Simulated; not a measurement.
# Is the response still linear at 0.3 V/Å? graphene bilayer, AA

The dipole of a slab grows in proportion to a weak field along its normal. Does the weak-field slope carry to a strong field?

Set-up. Plane waves with PAW datasets (the program's set soft_2), PBE-D3(BJ); atoms held at their relaxed places, 18 Å of vacuum, dipole correction, cell area 5.26 Å², 24×24 k-points, smearing 0.05 eV.

```
  run  field (V/Å)  dipole (e·Å)
run 1        −0.05      −0.00702
run 2         0.00       0.00000
run 3         0.05       0.00702
run 4         0.10       0.01402
run 5         0.30             ?
```

**Question.** What value belongs in the row marked “?”, and how far can the other rows tell?

A least-squares line through the 4 rows shown has slope 0.140280 and intercept −0.000002; no row lies more than 0.00001 e·Å off it. A perfect conductor with that slope would be 180.95 × 0.14028 / 5.26 = 4.83 Å thick. At 0.30 it gives 0.140280 × 0.30 + (−0.000002) = 0.04208 e·Å, beyond the rows fitted. Rounding and scatter of the rows alone allow about ±0.00003 e·Å there.

The run itself gives 0.04156 e·Å: a miss of −0.00052 e·Å. That is 1.2 % of the induced dipole, a small departure from the straight line.

Caveats: Ions are held, so this is the electronic response. Of the series that stay linear within 1 %, this collection keeps about one in seven, and it keeps all that bend. With a small gap or none the response hangs on mesh and smearing, which were not varied here.

Wall times in the study that this comes from, which may hold more runs than are used here (C, 4 atoms):

| run | level | k-mesh | cutoff | hardware | runs | wall time |
| --- | --- | --- | --- | --- | --- | --- |
| cell relaxation | PBE-D3(BJ) | 18×18×1 | 420 eV | 2 threads of Arm Neoverse N1, overloaded host | 1 | 52 s |
| SCF, bands and DOS | PBE-D3(BJ) | 24×24×1 | 420 eV | 2 threads of Arm Neoverse N1, shared host | 2 | 43 s each |
| SCF and bands | PBE-D3(BJ) | 24×24×1 | 420 eV | 2 threads of Arm Neoverse N1, shared host | 4 | 23 to 34 s each |
| SCF | LDA | 12×12×1 | 420 eV | 2 threads of Arm Neoverse N1, shared host | 2 | 9.3 to 9.5 s each |
| SCF | PBE | 12×12×1 | 420 eV | 2 threads of Arm Neoverse N1, shared host | 2 | 9.7 to 9.8 s each |
| SCF | r2SCAN | 12×12×1 | 500 eV | 2 threads of Arm Neoverse N1, shared host | 2 | 17 to 18 s each |
| SCF | HSE06 | 12×12×1 | 420 eV | 2 threads of Arm Neoverse N1, shared host | 2 | 1.8 to 2 min each |

[Logs are printed without paths, hosts, clocks, repeated set-up lines and the standing remarks that a program may print on its own settings, such as how far it seeks lower states.]
